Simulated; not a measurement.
# Scatterers in a C chain started as a zigzag

Aim: how strongly do single defects scatter electrons in this chain?

Program: an electronic-structure code. Level of theory: DFT LDA, plane waves, PAW; relaxation of a chain's period, in the first sound run; inputs show where later runs differ. Results are calculated unless marked as measured.

### 1. The structure

The cell holds 2 atoms: 2 C. Cell: a = 9.000 Å, b = 7.500 Å, c = 2.550 Å, α = 90.0°, β = 90.0°, γ = 90.0°. Vacuum lies along a and b. The structure's axis is c.

As a file:

```cif
data_structure
_symmetry_space_group_name_H-M 'P 1'
_symmetry_Int_Tables_number 1
_cell_length_a 9.0000
_cell_length_b 7.5000
_cell_length_c 2.5500
_cell_angle_alpha 90.000
_cell_angle_beta 90.000
_cell_angle_gamma 90.000
_cell_volume 172.12
loop_
_atom_site_label
_atom_site_type_symbol
_atom_site_fract_x
_atom_site_fract_y
_atom_site_fract_z
_atom_site_occupancy
C1 C 0.46234 0.50000 0.00000 1
C2 C 0.53766 0.50000 0.50000 1
```

### 2. Relaxation of atoms and period

Band widths follow the bond lengths, so the chain is relaxed first. The atoms and the third cell vector are free; the box across stays fixed as vacuum. Moments are seeded so that a magnetic state can form if it lies lower. A Fermi-Dirac smearing is set since the result may be a metal. The pressure printed is a third of the stress's trace over the whole box, vacuum included; only the stress along the axis is relaxed.

Contents of input.yaml:

```yaml
crystal:
  lattice:
    - [9.0, 0.0, 0.0]
    - [0.0, 7.5, 0.0]
    - [0.0, 0.0, 2.5499526482]
  atoms:
    - { symbol: C, position: [0.462337948, 0.5, 0.0], spin: 0.3 }
    - { symbol: C, position: [0.537662052, 0.5, 0.5], spin: 0.3 }
magnetization:
  spin_polarized: true
kpoints:
  mp_grid: { grid: [1, 1, 32] }
scf:
  occupations: { method: fermi_dirac, width: 0.05 }
hamiltonian:
  xc: lda
relax:
  cell: { fix: [a, b, alpha, beta, gamma] }
  max_steps: 60
```

Run with:

```console
dft run input.yaml --threads 4 --pin off --max-ram 8192MiB --backend cpu --events-out ev --progress --plain --runs-dir out
```

Numbers of over 12 decimals in the logs are rounded to 6 here.

The log of the run:

```text
Engine: dft, x86_64-unknown-linux-gnu
Pseudopotentials: kind: paw
Pseudopotential: C, paw, valence charge 4, recommended cutoff 420 eV (normal), C.paw
Functional definition: SPW92
  exchange = slater_x
  correlation = pw_c
Crystal: 2 atoms, lattice volume = 172.122 Å³
Basis set: ecut = 420 eV, 3375 PW (Γ)
Bands: 9, of which v1, the nominal top of the filled ones, is band 4 counted from 1 (3 counted from 0)
Symmetry: 8 space group operations
Space group: Pmma (ITA 51), of the structure as read, at distance tolerance 5.6e-5 Å
Magnetic group: BNS 51.289 (UNI 387), of the structure as read, at distance tolerance 5.6e-5 Å
k-points: 17 of 32
Non-local potential: C, projectors of the file, l = 0: 2, l = 1: 2, l = 2: 1
PAW form: soft (Blöchl's): semilocal exchange-correlation on the pseudo side does not see the compensation charge
PAW frozen core: C, regenerated for the run's functional, and the local potential with it (the file was generated under x = pbe(κ = 0.804, μ = 0.219515), c = pbe(β = 0.066725))
PAW one-centre angular grid: C, 110 points (default); XC on 64 Gauss nodes
Initial density: superposition of atomic densities (neutral atoms: chi_scale 0, normalization atom)
Starting moments: Σ|m| = 0.6 μB on 2 of 2 sites
Initial wavefunctions: pseudopotential atomic-orbital guess
Functional: x = slater, c = lda
SCF iter   1: F=—  HF=-482.098293 eV  |F-HF|=—  |Δ(HF+E_count)|=         —  Δρ=1.91e-2 (↑1.32e-2 ↓1.91e-2)  dr2=1.51e0  dr2_m=5.04e-2  M=0.118 μB ∫|m|=0.120 μB  β_m=0.30  ethr=3.10e-3  ⟨swp⟩=6.3  Hψ=2322  notcnv=0
preconditioner: auto → LDOS  [metal: Δε(μ)=0.013 eV  Ē_g=11.908 eV  σ=0.050 eV  W_gap=0.06  n_scr=14 (ndim 8)  ℏωp=7.1 eV  f_vac=0.708  D(μ)=1.00/eV (n_scr^D=4)]
spin=Collinear: LDOS preconditioning applied to the charge; magnetization (m = ρ↑ − ρ↓) channel mixes plain (no charge-response kernel on spin).
SCF iter   2: F=—  HF=-481.768743 eV  |F-HF|=—  |Δ(HF+E_count)|=   3.30e-1  Δρ=1.29e-2 (↑8.50e-3 ↓1.29e-2)  dr2=6.64e-1  dr2_m=2.91e-2  M=0.087 μB ∫|m|=0.089 μB  β_m=0.30  ethr=3.10e-3  ⟨swp⟩=3.1  Hψ=849  notcnv=0  defer=22
SCF iter   3: F=—  HF=-481.514878 eV  |F-HF|=—  |Δ(HF+E_count)|=   2.54e-1  Δρ=4.17e-3 (↑3.59e-3 ↓4.17e-3)  dr2=2.30e-2  dr2_m=1.52e-2  M=0.077 μB ∫|m|=0.079 μB  β_m=0.30  ethr=3.10e-3  ⟨swp⟩=2.4  Hψ=632  notcnv=0  defer=22
SCF iter   4: F=—  HF=-481.522001 eV  |F-HF|=—  |Δ(HF+E_count)|=   7.12e-3  Δρ=2.91e-3 (↑2.39e-3 ↓2.91e-3)  dr2=2.88e-3  dr2_m=1.05e-2  M=0.043 μB ∫|m|=0.046 μB  β_m=0.30  ethr=2.88e-4  ⟨swp⟩=2.9  Hψ=688  notcnv=0  defer=21
SCF iter   5: F=—  HF=-481.526911 eV  |F-HF|=—  |Δ(HF+E_count)|=   4.91e-3  Δρ=2.07e-3 (↑2.00e-3 ↓2.07e-3)  dr2=7.41e-4  dr2_m=6.22e-3  M=0.029 μB ∫|m|=0.032 μB  β_m=0.30  ethr=3.60e-5  ⟨swp⟩=2.5  Hψ=473  notcnv=0  defer=21
SCF iter   6: F=—  HF=-481.529864 eV  |F-HF|=—  |Δ(HF+E_count)|=   2.95e-3  Δρ=1.47e-3 (↑1.47e-3 ↓1.47e-3)  dr2=1.20e-5  dr2_m=3.41e-3  M=0.024 μB ∫|m|=0.026 μB  β_m=0.30  ethr=9.27e-6  ⟨swp⟩=2.9  Hψ=535  notcnv=0  defer=21
SCF iter   7: F=—  HF=-481.531280 eV  |F-HF|=—  |Δ(HF+E_count)|=   1.42e-3  Δρ=1.13e-3 (↑1.13e-3 ↓1.13e-3)  dr2=9.04e-6  dr2_m=2.00e-3  M=0.017 μB ∫|m|=0.019 μB  β_m=0.30  ethr=1.50e-7  ⟨swp⟩=2.0  Hψ=461  notcnv=0  defer=21
Mixer restart at iter 7: flushing history
spin-set hold released at iteration 7 (site moments contracting): the magnetisation degrees of freedom join the quasi-Newton model from the next iteration; the mixer history was flushed
SCF iter   8: F=—  HF=-481.532096 eV  |F-HF|=—  |Δ(HF+E_count)|=   8.16e-4  Δρ=8.57e-4 (↑8.57e-4 ↓8.53e-4)  dr2=1.00e-5  dr2_m=1.15e-3  M=0.013 μB ∫|m|=0.014 μB  β_m=0.65  ethr=1.13e-7  ⟨swp⟩=2.1  Hψ=436  notcnv=0  defer=21
SCF iter   9: F=—  HF=-481.533182 eV  |F-HF|=—  |Δ(HF+E_count)|=   1.09e-3  Δρ=5.85e-5 (↑4.02e-5 ↓5.85e-5)  dr2=2.28e-6  dr2_m=3.16e-6  M=0.000 μB ∫|m|=0.001 μB  β_m=0.68  ethr=1.13e-7  ⟨swp⟩=3.1  Hψ=506  notcnv=0  defer=21
SCF iter  10: F=—  HF=-481.533185 eV  |F-HF|=—  |Δ(HF+E_count)|=   2.96e-6  Δρ=1.91e-5 (↑1.91e-5 ↓1.88e-5)  dr2=2.93e-8  dr2_m=5.52e-7  M=0.000 μB ∫|m|=0.000 μB  β_m=0.81  ethr=1.25e-9  ⟨swp⟩=3.1  Hψ=1082  notcnv=0
SCF iter  11: F=—  HF=-481.533186 eV  |F-HF|=—  |Δ(HF+E_count)|=   5.34e-7  Δρ=5.49e-6 (↑4.20e-6 ↓5.49e-6)  dr2=8.83e-9  dr2_m=3.52e-8  M=0.000 μB ∫|m|=0.000 μB  β_m=0.84  ethr=3.66e-10  ⟨swp⟩=4.6  Hψ=873  notcnv=0
SCF iter  12: F=—  HF=-481.533186 eV  |F-HF|=—  |Δ(HF+E_count)|=   3.65e-8  Δρ=8.44e-7 (↑8.44e-7 ↓6.83e-7)  dr2=3.37e-10  dr2_m=8.22e-10  M=0.000 μB ∫|m|=0.000 μB  β_m=0.92  ethr=1.10e-10  ⟨swp⟩=3.9  Hψ=772  notcnv=0
SCF iter  13: F=-481.533186 eV  HF=-481.533186 eV  |F-HF|=1.45e-11  |Δ(HF+E_count)|=  7.74e-10  Δρ=6.49e-8 (↑6.49e-8 ↓3.54e-8)  dr2=3.90e-12  dr2_m=3.31e-12  M=0.000 μB ∫|m|=0.000 μB  ethr=4.21e-12  ⟨swp⟩=2.9  Hψ=624  notcnv=0
WARN: the starting moments were not kept: the SCF closed with an absolute magnetisation of 8.0e-7 μB, where they sum to 0.6 μB in size (2 sites). That is at most 0.1 of that sum. Measured as dr2_m measures the in/out step, that magnetisation stands 2.4e-13 eV from none, at or under the dr2_threshold of 1.0e-7 eV: it is no larger than a step whose dr2_m would equal this threshold. The system may hold no moment; this S [...]
SCF 1 converged in 13 iterations: F = -481.533186 eV  dr2 = 3.90e-12
  greatest PAW one-centre occupation: 0.680 electrons in one spin orbital (limit 2), on the C atom at site 1 (counted from 0), in its partial waves of l = 0
relax step   1: F+E_penalty+E_count = -481.53318580 eV  Δ(F+E_penalty+E_count) = +0.000e0 eV  max|allowed force component| = 7.163e0 eV/Å  Δτ_max = 0.0000 Å  P = -3.797 GPa  Ω = 172.122 Å³  fix = [a, b, alpha, beta, gamma]  reactions: a -4.521, b +0.014 GPa  (13 SCF iters, dr2 threshold 1.00e-7 eV, accepted)
Crystal: 2 atoms, lattice volume = 172.104 Å³
Initial density: handed on by an earlier stage of this run
Starting moments: Σ|m| = 0.6 μB on 2 of 2 sites; this step starts from the density that it was given
Initial wavefunctions: those handed on with the density
iter 1 solved again at ethr=1.04e-3 eV; its pass at ethr=3.10e-3 eV (dr2=8.34e-2 eV) is discarded
SCF iter   1: F=—  HF=-482.545931 eV  |F-HF|=—  |Δ(HF+E_count)|=         —  Δρ=4.43e-3 (↑3.95e-3 ↓4.43e-3)  dr2=8.45e-2  dr2_m=5.53e-4  M=-0.007 μB ∫|m|=0.014 μB  β_m=0.30  ethr=1.04e-3  ⟨swp⟩=1.0  Hψ=3347  notcnv=0
preconditioner: auto → LDOS  [metal: Δε(μ)=0.015 eV  Ē_g=13.808 eV  σ=0.050 eV  W_gap=0.07  n_scr=14 (ndim 8)  ℏωp=8.0 eV  f_vac=0.750  D(μ)=1.20/eV (n_scr^D=8)]
[...]
SCF iter   7: F=-483.179058 eV  HF=-483.179058 eV  |F-HF|=1.99e-9  |Δ(HF+E_count)|=   1.63e-7  Δρ=2.17e-6 (↑2.17e-6 ↓1.23e-6)  dr2=4.40e-9  dr2_m=1.92e-9  M=-0.000 μB ∫|m|=0.000 μB  β_m=0.91  ethr=1.67e-9  ⟨swp⟩=2.5  Hψ=996  notcnv=0
iter 8 did not close the SCF: its close was put off for a magnetic moment that had not settled (scf_convergence_deferred on its scf_iter line)
SCF iter   8: F=-483.179058 eV  HF=-483.179058 eV  |F-HF|=7.05e-11  |Δ(HF+E_count)|=   2.97e-9  Δρ=2.16e-7 (↑2.16e-7 ↓1.49e-7)  dr2=4.64e-11  dr2_m=2.93e-11  M=-0.000 μB ∫|m|=0.000 μB  β_m=0.92  ethr=5.50e-11  ⟨swp⟩=1.1  Hψ=857  notcnv=0
SCF iter   9: F=-483.179058 eV  HF=-483.179058 eV  |F-HF|=4.55e-13  |Δ(HF+E_count)|=  8.21e-11  Δρ=2.33e-8 (↑2.33e-8 ↓2.09e-8)  dr2=6.81e-14  dr2_m=7.09e-13  M=-0.000 μB ∫|m|=0.000 μB  ethr=1.00e-12  ⟨swp⟩=1.0  Hψ=863  notcnv=0
the starting moments were not kept: the SCF closed with an absolute magnetisation of 4.2e-7 μB, where they sum to 0.6 μB in size (2 sites). That is at most 0.1 of that sum. Measured as dr2_m measures the in/out step, that magnetisation stands 7.3e-14 eV from none, at or under the dr2_threshold of 2.0e-7 eV: it is no larger than a step whose dr2_m would equal this threshold.
SCF 3 converged in 9 iterations: F = -483.179058 eV  dr2 = 6.81e-14
  greatest PAW one-centre occupation: 0.727 electrons in one spin orbital (limit 2), on the C atom at site 1 (counted from 0), in its partial waves of l = 0
relax step   3: F+E_penalty+E_count = -483.17905753 eV  Δ(F+E_penalty+E_count) = -6.660e-1 eV  max|allowed force component| = 4.361e-1 eV/Å  Δτ_max = 0.1498 Å  P = +3.681 GPa  Ω = 163.686 Å³  energy of the carried Pulay correction = +3.645e-3 eV  fix = [a, b, alpha, beta, gamma]  reactions: a -0.099, b +0.012 GPa  (9 SCF iters, dr2 threshold 2.00e-7 eV, accepted)
[...]
relax step   4: F+E_penalty+E_count = -483.52972132 eV  Δ(F+E_penalty+E_count) = -3.507e-1 eV  max|allowed force component| = 5.245e-1 eV/Å  Δτ_max = 0.0629 Å  P = -0.114 GPa  Ω = 172.167 Å³  energy of the carried Pulay correction = -1.890e-5 eV  fix = [a, b, alpha, beta, gamma]  reactions: a -0.068, b -0.001 GPa  (9 SCF iters, dr2 threshold 2.00e-7 eV, accepted)
[...]
relax step   5: F+E_penalty+E_count = -483.55245134 eV  Δ(F+E_penalty+E_count) = -2.273e-2 eV  max|allowed force component| = 3.802e-3 eV/Å  Δτ_max = 0.0433 Å  P = +0.015 GPa  Ω = 172.113 Å³  energy of the carried Pulay correction = +3.767e-6 eV  fix = [a, b, alpha, beta, gamma]  reactions: a -0.026, b -0.001 GPa  (8 SCF iters, dr2 threshold 2.00e-7 eV, accepted)
[...]
relax step   6: F+E_penalty+E_count = -483.55244520 eV  Δ(F+E_penalty+E_count) = +6.137e-6 eV  max|allowed force component| = 3.075e-5 eV/Å  Δτ_max = 0.0003 Å  P = -0.006 GPa  Ω = 172.157 Å³  energy of the carried Pulay correction = -1.504e-5 eV  fix = [a, b, alpha, beta, gamma]  reactions: a -0.026, b -0.001 GPa  (5 SCF iters, dr2 threshold 1.29e-8 eV, accepted)
Initial wavefunctions: pseudopotential atomic-orbital guess (no wavefunctions were taken with the density)
iter 1 solved again at ethr=1.33e-7 eV; its pass at ethr=3.10e-3 eV (dr2=1.06e-5 eV) is discarded
SCF iter   1: F=—  HF=-483.552449 eV  |F-HF|=—  |Δ(HF+E_count)|=         —  Δρ=3.51e-7 (↑3.06e-7 ↓3.51e-7)  dr2=2.39e-10  dr2_m=7.38e-12  M=-0.000 μB ∫|m|=0.000 μB  β_m=0.30  ethr=1.33e-7  ⟨swp⟩=3.4  Hψ=3138  notcnv=0
eigensolver tolerance schedule: the retry pair's looser diagonalisation over-reported the residual by 44443.60 of it (diagonalisation noise at an unbounded share of the residual, at the tolerance the schedule requests for it); recorded, not acted on — ethr = c·dr2/N_el stays at c = 1.0e-1
preconditioner: auto → LDOS  [metal: Δε(μ)=0.000 eV  Ē_g=14.794 eV  σ=0.050 eV  W_gap=0.00  n_scr=14 (ndim 8)  ℏωp=8.0 eV  f_vac=0.769  D(μ)=1.25/eV (n_scr^D=8)]
spin=Collinear: LDOS preconditioning applied to the charge; magnetization (m = ρ↑ − ρ↓) channel mixes plain (no charge-response kernel on spin).
SCF iter   2: F=—  HF=-483.552450 eV  |F-HF|=—  |Δ(HF+E_count)|=   1.38e-6  Δρ=2.18e-7 (↑1.91e-7 ↓2.18e-7)  dr2=8.66e-11  dr2_m=5.12e-12  M=-0.000 μB ∫|m|=0.000 μB  β_m=0.52  ethr=2.99e-12  ⟨swp⟩=3.9  Hψ=628  notcnv=0
SCF iter   3: F=-483.552450 eV  HF=-483.552450 eV  |F-HF|=1.92e-11  |Δ(HF+E_count)|=  2.32e-10  Δρ=7.83e-8 (↑4.71e-8 ↓7.83e-8)  dr2=1.07e-11  dr2_m=1.43e-12  M=-0.000 μB ∫|m|=0.000 μB  ethr=1.00e-12  ⟨swp⟩=4.0  Hψ=1269  notcnv=0
the starting moments were not kept: the SCF closed with an absolute magnetisation of 2.3e-6 μB, where they sum to 0.6 μB in size (2 sites). That is at most 0.1 of that sum. Measured as dr2_m measures the in/out step, that magnetisation stands 1.5e-12 eV from none, at or under the dr2_threshold of 2.0e-11 eV: it is no larger than a step whose dr2_m would equal this threshold.
SCF 7 converged in 3 iterations: F = -483.552450 eV  dr2 = 1.07e-11
relax step   7: F+E_penalty+E_count = -483.55245027 eV  Δ(F+E_penalty+E_count) = -5.066e-6 eV  max|allowed force component| = 3.213e-5 eV/Å  Δτ_max = 0.0000 Å  P = +0.009 GPa  Ω = 172.157 Å³  fix = [a, b, alpha, beta, gamma]  reactions: a +0.001, b +0.019 GPa  stress off target by 6.90e-3 GPa on what of the cell is left free  SCF on the basis re-selected at this cell (its energy is not comparable with the rows above)  (3 SCF iters)
basis re-selected at this cell: Δ(F+E_penalty+E_count) = -5.066e-6 eV, ΔP = +0.014 GPa vs the last step (what re-selecting the basis moved, of the pressure what is left beyond the Pulay correction that the steps carried, after the strain that the cell walked since its last selection, with what the two solves' SCF thresholds leave and, on support functions, any second-order correction that the steps lacked; it is no m [...]
SCF converged after 3 iterations
Magnetization: -0.0000 μB (4.0000 up, 4.0000 down)
Absolute magnetization: 0.0000 μB (∫|ρ↑−ρ↓|, with the PAW one-centre terms)
Spin contamination: 0.0000 ħ² per cell (⟨S²⟩ above its minimum at these occupations)
Per-site moments (μB) at R_I (Å): [(-3.703075750066784e-7, 0.526037), (-3.703075750074092e-7, 0.526037)]
Free energy (F): -483.552450 eV
Harris-Foulkes:  -483.552450 eV  (|F-HF|=1.92e-11)
Internal energy: -483.543785 eV  (E = F + TS)
E sigma→0 (E₀):  -483.548118 eV
Entropy (-TS):   -0.008665 eV (-4.333 meV/atom)
Fermi energy:    -4.247825 eV
--- Per-component energies (eV) ---
  E_band       = -99.656692
  E_kinetic    = 177.588929
  E_local      = -1004.587319  (includes V_loc(G=0)·N_el)
  E_nonlocal   = 58.400993
  E_hartree    = 399.376212
  E_xc         = -92.059360
  E_vxc        = -114.220093  (∫ρ·V_xc dr)
  E_paw        = -184.029057  (= ΣΔE_a)
  E_vpaw       = -15.591717  (= ΣTr[D̂ρ^β])
  E_aug_tail   = 0.000019  (compensation charges beyond the density's cutoff)
  E_ewald      = 161.640133
  E_core_change = 0.125665  (= ΣΔE_core)
  E_smearing   = -0.008665  (= −TS)
  E_closure    = -0.000000  (closes the sum)
  Σ components = -483.552450   (vs F -483.552450, Δ=0.00e0)
--- Forces (eV/Å), atoms counted from 1 ---
  atom   1  C      0.00003213     0.00000000     0.00000000
  atom   2  C     -0.00003213     0.00000000     0.00000000
  max |Σ_I F_I| component: 6.78e-21 eV/Å
--- Stress (GPa, compression-positive) ---
        0.000510       0.000000       0.000000
        0.000000       0.018709       0.000000
        0.000000       0.000000       0.006903
  P = ⅓ Tr σ = 0.0087 GPa (0.087 kbar)
--- Relaxed structure (6 steps of the walk, 6 accepted, 1 SCFs on fresh bases) ---
  F+E_penalty+E_count = -483.55245027 eV   max|allowed force component| = 3.213e-5 eV/Å   (the final SCF, on the basis selected at the relaxed cell)
  cell:  # Å, volume = 172.1575 Å³
    - [9.0, 0.0, 0.0]
    - [0.0, 7.5, 0.0]
    - [0.0, 0.0, 2.550481]
  atoms:
    - { symbol: C, position: [0.500000, 0.5, 0.0] }
    - { symbol: C, position: [0.500000, 0.5, 0.500000] }
```

The job ended after 5.4 s (4 threads of Intel Xeon Platinum 8488C (Sapphire Rapids), shared host; peak memory 0.44 GiB).

Step by step:

| step | energy less that of the first step (eV) | largest force component (eV/Å) | pressure (GPa) | volume (Å³) |
| --- | --- | --- | --- | --- |
| 1 | 0.0000 | 7.1632 | -3.80 | 172.12 |
| 2 | -0.9798 | 4.7993 | -2.66 | 172.10 |
| 3 | -1.6459 | 0.4361 | 3.68 | 163.69 |
| 4 | -1.9965 | 0.5245 | -0.11 | 172.17 |
| 5 | -2.0193 | 0.0038 | 0.01 | 172.11 |
| 6 | -2.0193 | 0.0000 | -0.01 | 172.16 |
| 7* | -2.0193 | 0.0000 | 0.01 | 172.16 |

Relaxation steps marked * repeat the geometry before them on a plane-wave basis chosen anew for their cell, so energy and pressure can jump there.

Forces are held to the 8 operations that the run works with; a distortion that breaks them can't arise in this run.

| cell as run | before | after | change |
| --- | --- | --- | --- |
| c (Å) | 2.550 | 2.550 | +0.0 % |

The atoms that moved most (Å, along periodic axes as changes of fractional coordinates times the final cell, across vacuum about the mean position):

| atom | dx | dy | dz | length |
| --- | --- | --- | --- | --- |
| C1 | 0.339 | 0.000 | 0.000 | 0.339 |
| C2 | -0.339 | 0.000 | 0.000 | 0.339 |

The relaxed structure:

```cif
data_structure
_symmetry_space_group_name_H-M 'P 1'
_symmetry_Int_Tables_number 1
_cell_length_a 9.0000
_cell_length_b 7.5000
_cell_length_c 2.5505
_cell_angle_alpha 90.000
_cell_angle_beta 90.000
_cell_angle_gamma 90.000
_cell_volume 172.16
loop_
_atom_site_label
_atom_site_type_symbol
_atom_site_fract_x
_atom_site_fract_y
_atom_site_fract_z
_atom_site_occupancy
C1 C 0.50000 0.50000 0.00000 1
C2 C 0.50000 0.50000 0.50000 1
```

Numbers from this step:

* energy at zero smearing: -483.5481 eV
* cell length along the wire: 2.550 Å

The cell's length comes to 2.550 Å with no moment. The two atoms stand evenly on a line, so the true period is half of it.

[end of part 1 of 3]

[Logs are printed without paths, hosts, clocks, repeated set-up lines and the standing remarks that a program may print on its own settings, such as how far it seeks lower states.]

[Hosts, paths, dates, database ids (printed as entryN), source tags and the programs' standing remarks are cut or masked in the printed files.]
